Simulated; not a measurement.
# Simulated STM of honeycomb InAs on Ni(111), part 3 of 3

What would an STM show on honeycomb InAs on Ni(111) at several biases?

Plane-wave DFT, PBE-D3(BJ), built-in PAW (the session's first sound run).

So far, work function, upper face (eV): step 2 (relaxing the slab, PBE D3(BJ)) 3.70; step 3 (images and spectra, PBE D3(BJ)) 3.69; step 4 (another functional: hamiltonian.xc = "r2scan") 3.75; step 5 (another functional: hamiltonian.xc = "lda") 4.02.

## 7. The same run with other settings: hamiltonian.xc = "revpbe" and basis.ecutrho_ratio = 9 (continued)

Tip height over the top atom over a1 and a2. Constant current at the density 3.549e-04 e/Å^3, sample bias -1 V.

Values in Å, 12 rows by 16 columns, each cell a mean:
```
2.66 2.72 2.81 2.91 2.99 3.05 3.09 3.12 3.11 3.08 3.04 2.96 2.87 2.78 2.69 2.66
2.76 2.84 2.96 3.05 3.12 3.18 3.20 3.21 3.19 3.14 3.08 2.99 2.88 2.78 2.71 2.71
2.87 2.97 3.08 3.16 3.22 3.26 3.27 3.26 3.22 3.16 3.08 2.97 2.87 2.78 2.75 2.80
2.97 3.07 3.17 3.23 3.28 3.30 3.29 3.26 3.22 3.13 3.04 2.93 2.83 2.78 2.81 2.89
3.04 3.13 3.21 3.26 3.29 3.29 3.28 3.23 3.17 3.07 2.97 2.86 2.79 2.79 2.86 2.96
3.07 3.15 3.21 3.25 3.26 3.25 3.21 3.15 3.07 2.96 2.86 2.78 2.75 2.80 2.90 3.00
3.07 3.13 3.17 3.19 3.19 3.16 3.11 3.03 2.95 2.84 2.75 2.70 2.73 2.80 2.91 3.00
3.02 3.06 3.09 3.09 3.07 3.03 2.98 2.89 2.81 2.72 2.67 2.67 2.72 2.80 2.89 2.97
2.93 2.96 2.97 2.96 2.93 2.89 2.84 2.78 2.73 2.69 2.68 2.69 2.74 2.79 2.85 2.90
2.82 2.83 2.83 2.82 2.81 2.79 2.78 2.77 2.76 2.76 2.76 2.76 2.77 2.78 2.80 2.81
2.71 2.71 2.72 2.75 2.78 2.82 2.85 2.88 2.89 2.89 2.88 2.85 2.81 2.77 2.74 2.72
2.65 2.67 2.73 2.80 2.88 2.94 2.99 3.02 3.03 3.01 2.98 2.92 2.85 2.78 2.70 2.66
```
Columns: a1 from 0 to 0.978; rows upwards: a2 from 0 to 0.978.

Tip height over the top atom over a1 and a2. Constant current at the density 3.358e-04 e/Å^3, sample bias -1 V, tip polarisation 0.4 along the up spin.

Ten even steps from '0' (2.65 Å) to '9' (3.29 Å):
```
00122345666666654322100
01234556777777655432100
12345667888887665432100
23456778888887765432111
24567889999988765422112
34677899999987764322123
45678999999987654322234
56788999999887654322234
56789999999876543222345
67789999998776532222345
67889999988765432122345
67788888877654321122345
67788888776543211122345
56777777655432111122345
56666666544321100122345
45555554433211001122344
44444443322111111122334
33333332222111111122233
22222222222222222222222
11111122223333332222111
00001122334444433322110
00001233445555544322100
00012344556666554322100
```
Columns: a1 from 0 to 0.978; rows upwards: a2 from 0 to 0.978.

Tip height over the top atom over a1 and a2. Constant current at the density 7.246e-04 e/Å^3, sample bias +1 V.

Ten even steps from '0' (2.50 Å) to '9' (3.36 Å):
```
00123455667776655432100
01234566777777665432100
12345677888887765432101
23456788899888765432111
34567889999988765432112
45678899999988765432223
46778999999987764322234
56789999999987654322235
67789999999877643222345
67889999998876543222345
67889999988765432122356
67888998887654321122456
67788888776543211123456
66777777665432100123455
56677766554321000122345
55666655443211000122345
44555444322111001122334
33443333222111111122233
22222222222222222222222
11111122223333333222211
00011123344444443322111
00011234455555544332100
00012345566666654432100
```
Columns: a1 from 0 to 0.978; rows upwards: a2 from 0 to 0.978.

Tip height over the top atom over a1 and a2. Constant current at the density 7.356e-04 e/Å^3, sample bias +1 V, tip polarisation 0.4 along the up spin.

Ten even steps from '0' (2.50 Å) to '9' (3.36 Å):
```
00123455667776655432100
01234566777777665432100
12345677888887765432100
23456788899888765432111
34567889999988765432112
45678899999988765432223
46778999999987764322234
56789999999987654322235
67789999999877643222345
67889999998876543222345
67889999988765432122356
67888998887654321112456
67788888776543211112456
66777777665432100112455
56677766554321000112345
55666655443210000112345
44555444322110001122334
33443333221111111122233
22222222222222222222222
11111122223333333222211
00011123344444443322110
00011234455555544332100
00012345566666654432100
```
Columns: a1 from 0 to 0.978; rows upwards: a2 from 0 to 0.978.

Site moment by atom:

| atom | site moment (μB) |
| --- | --- |
| Ni1 | 0.708 |
| Ni2 | 0.725 |
| Ni3 | 0.752 |
| Ni4 | 0.727 |
| Ni5 | 0.727 |
| Ni6 | 0.727 |
| Ni7 | 0.682 |
| Ni8 | 0.682 |
| Ni9 | 0.682 |
| Ni10 | 0.637 |
| Ni11 | 0.536 |
| Ni12 | 0.353 |
| As13 | -0.004 |
| In14 | -0.016 |

| quantity | this run | earlier run | difference |
| --- | --- | --- | --- |
| work function, upper face (eV) | 3.560 | 3.693 | -0.13 |
| work function, lower face (eV) | 4.848 | 5.005 | -0.16 |
| dipole along the normal (e·Å) | 0.1172 | 0.1194 | -0.0022 |
| total moment (μB) | 7.346 | 7.300 | 0.046 |
| decay constant at -1 V (Å⁻¹) | 1.029 | 1.065 | -0.036 |
| corrugation at -1 V, setpoint from 3 Å (Å) | 0.6663 | 0.6216 | 0.045 |
| corrugation at -1 V, setpoint from 3 Å, polarised tip (Å) | 0.6498 | 0.6063 | 0.044 |
| decay constant at +1 V (Å⁻¹) | 0.9309 | 0.9720 | -0.041 |
| corrugation at +1 V, setpoint from 3 Å (Å) | 0.8597 | 0.7967 | 0.063 |

What moves beyond 0.01 in its unit (for the dipole 0.5 % and 5e-5 e·Å, for corrugations under 0.1 Å a tenth of their size): work function, lower face (-0.157 eV), work function, upper face (-0.133 eV), corrugation at +1 V, setpoint from 3 Å (+0.0631 Å), corrugation at -1 V, setpoint from 3 Å (+0.0447 Å) and corrugation at -1 V, setpoint from 3 Å, polarised tip (+0.0436 Å), among others.

## 8. Results

```yaml
work_function: 3.69 eV
filled_states_sample_bias_minus_0p3_v_setpoint_the_mean_density_at_3_a: corrugation 0.61 Å, highest over In
filled_states_sample_bias_minus_0p3_v_setpoint_the_mean_density_at_4p5_a: corrugation 0.23 Å, highest over In
filled_states_sample_bias_minus_1_v_setpoint_the_mean_density_at_3_a: corrugation 0.62 Å, highest over In
filled_states_sample_bias_minus_1_v_setpoint_the_mean_density_at_4p5_a: corrugation 0.24 Å, highest over In
filled_states_sample_bias_minus_2_v_setpoint_the_mean_density_at_3_a: corrugation 0.64 Å, highest over In
filled_states_sample_bias_minus_2_v_setpoint_the_mean_density_at_4p5_a: corrugation 0.26 Å, highest over In
empty_states_sample_bias_plus_0p3_v_setpoint_the_mean_density_at_3_a: corrugation 0.80 Å, highest over In
empty_states_sample_bias_plus_0p3_v_setpoint_the_mean_density_at_4p5_a: corrugation 0.33 Å, highest over In
empty_states_sample_bias_plus_1_v_setpoint_the_mean_density_at_3_a: corrugation 0.80 Å, highest over In
empty_states_sample_bias_plus_1_v_setpoint_the_mean_density_at_4p5_a: corrugation 0.31 Å, highest over In
empty_states_sample_bias_plus_2_v_setpoint_the_mean_density_at_3_a: corrugation 0.94 Å, highest over In
empty_states_sample_bias_plus_2_v_setpoint_the_mean_density_at_4p5_a: corrugation 0.33 Å, highest over In
```

**Reading.** The bright spots lie over In in the filled states and over In in the empty states, with corrugations from 0.23 to 0.94 Å. Between 3 and 5 Å the density falls as exp(−2κz) with κ from 0.85 to 1.09 Å⁻¹, so the current drops by a factor of 5.4 to 8.9 per ångström. A spin-polarised tip changes the corrugation; over all biases run the largest change is from 0.80 to 0.88 Å. The Tersoff-Hamann model takes an s-wave tip and leaves out forces between tip and sample. The metal is strained in the plane to fit the layer, and one registry was run. The magnetic order is the one reached from the typed start; other orders were not compared. Spin-orbit coupling is left out, which matters for the bands of elements this heavy.

Wall times in the study that this comes from, which may hold more runs than are used here (InNi12As, 14 atoms), all on 4 threads of Intel Xeon Platinum 8488C (Sapphire Rapids), shared host:

| run | level | k-mesh | cutoff | wall time |
| --- | --- | --- | --- | --- |
| relaxation of atoms | PBE-D3(BJ), spin-polarised | 7×7×1 | 420 eV | 3.2 min |
| SCF and DOS | PBE-D3(BJ), spin-polarised | 18×18×1 | 420 eV | 6.3 min |
| SCF | r2SCAN, spin-polarised | 18×18×1 | 500 eV | 20 min |
| SCF | LDA, spin-polarised | 18×18×1 | 420 eV | 7 min |
| SCF (altered settings) | PBE-D3(BJ), spin-polarised | 4×4×1 | 420 eV | 32 s |
| SCF (altered settings) | revPBE+D3(BJ), spin-polarised | 18×18×1 | 420 eV | 6.1 min |

[Logs are printed without paths, hosts, clocks, repeated set-up lines and the standing remarks that a program may print on its own settings, such as how far it seeks lower states.]

[Hosts, paths, dates, database ids (printed as entryN), source tags and the programs' standing remarks are cut or masked in the printed files.]
